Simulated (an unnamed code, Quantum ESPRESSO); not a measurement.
# GaAs (001), zinc blende: a film clamped to its substrate

A thin film takes the in-plane lattice of its substrate and is free along the normal. How do the free axis and the stress follow the misfit? The strained cell has c along the film normal; unstrained it is a = 3.9663 Å, b = 3.9663 Å, c = 5.6092 Å, α = 90.00°, β = 90.00°, γ = 90.00°, with 4 atoms.

Calculated with Quantum ESPRESSO 7.5, LDA, GBRV 1.5 ultrasoft potentials, cutoff 680 eV, Fermi–Dirac smearing 0.02 eV, k-mesh 7×7×5, no spin polarisation, no spin-orbit coupling.

Relaxed positions at 0 %:

```csv
atom,x,y,z
As,0.5000,0.0000,0.7500
As,0.0000,0.5000,0.2500
Ga,0.0000,0.0000,0.0000
Ga,0.5000,0.5000,0.5000
```

```csv
ε∥ (%),a (Å),c (Å),ε⊥ (%),"σ (GPa, tension positive)"
−3,3.8473,5.7551,2.600,−4.15
−2,3.8870,5.7050,1.708,−2.70
−1,3.9266,5.6547,0.811,−1.33
0,3.9663,5.6041,−0.091,−0.06
1,4.0060,5.5531,−1.000,1.11
3,4.0853,5.4483,−2.869,3.18
```

**Question.** A film of this kind shows the reflection with d = c/4 at 2θ = 68.132° (Cu Kα1, λ = 1.5406 Å). What are its in-plane strain and stress?

Least squares with y = y0 + y1 ε + y2 ε² (ε in %) gives ε⊥ = −0.091 + (−0.9106) ε + (−0.0049) ε² and σ = −0.06 + (1.222) ε + (−0.047) ε² GPa. The linear terms put the ratio of free to applied strain at −0.911 and the biaxial modulus at 122 GPa.

Bragg's law gives c = 4λ/(2 sin θ) = 5.5007 Å, so ε⊥ = −1.935 %. Solving the quadratic for the root near zero gives ε∥ = 2.00 % and σ = 2.20 GPa. The run was made at +2 % and its stress is 2.21 GPa.

For a cubic crystal strained in (001), ε⊥/ε∥ = −R with R = 2C12/C11, the modulus is C11 + C12 − 2C12²/C11 = C11(1 + R/2 − R²/2), so C11 = 117 GPa and C12 = 53 GPa.

The negative ε² term means that the crystal stiffens in compression and softens in tension.

The same fit over all rows at other levels or in other programs gives the strain ratio = −0.897 with PBEsol (Quantum ESPRESSO, PseudoDojo), −0.898 with PBEsol (Quantum ESPRESSO, GBRV) and −0.896 with PBEsol (unnamed code).

Wall times in the study that this comes from, which may hold more runs than are used here (GaAs), on shared hosts:

| program | run | level | atoms | k-mesh | cutoff | hardware | runs | wall time |
| --- | --- | --- | --- | --- | --- | --- | --- | --- |
| unnamed code | cell relaxation | PBEsol | 2 | 9×9×9 | 600 eV | 8 threads of Arm Neoverse V1 | 1 | 3.6 s |
| unnamed code | cell relaxation and bands | PBEsol | 4 | 7×7×5 | 600 eV | 8 threads of Arm Neoverse V1 | 6 | 11 to 14 s each |
| unnamed code | cell relaxation | PBEsol | 4 | 7×7×5 | 600 eV | 8 threads of Arm Neoverse V1 | 1 | 9.4 s |

[Logs are printed without paths, hosts, clocks, repeated set-up lines and the standing remarks that a program may print on its own settings, such as how far it seeks lower states.]
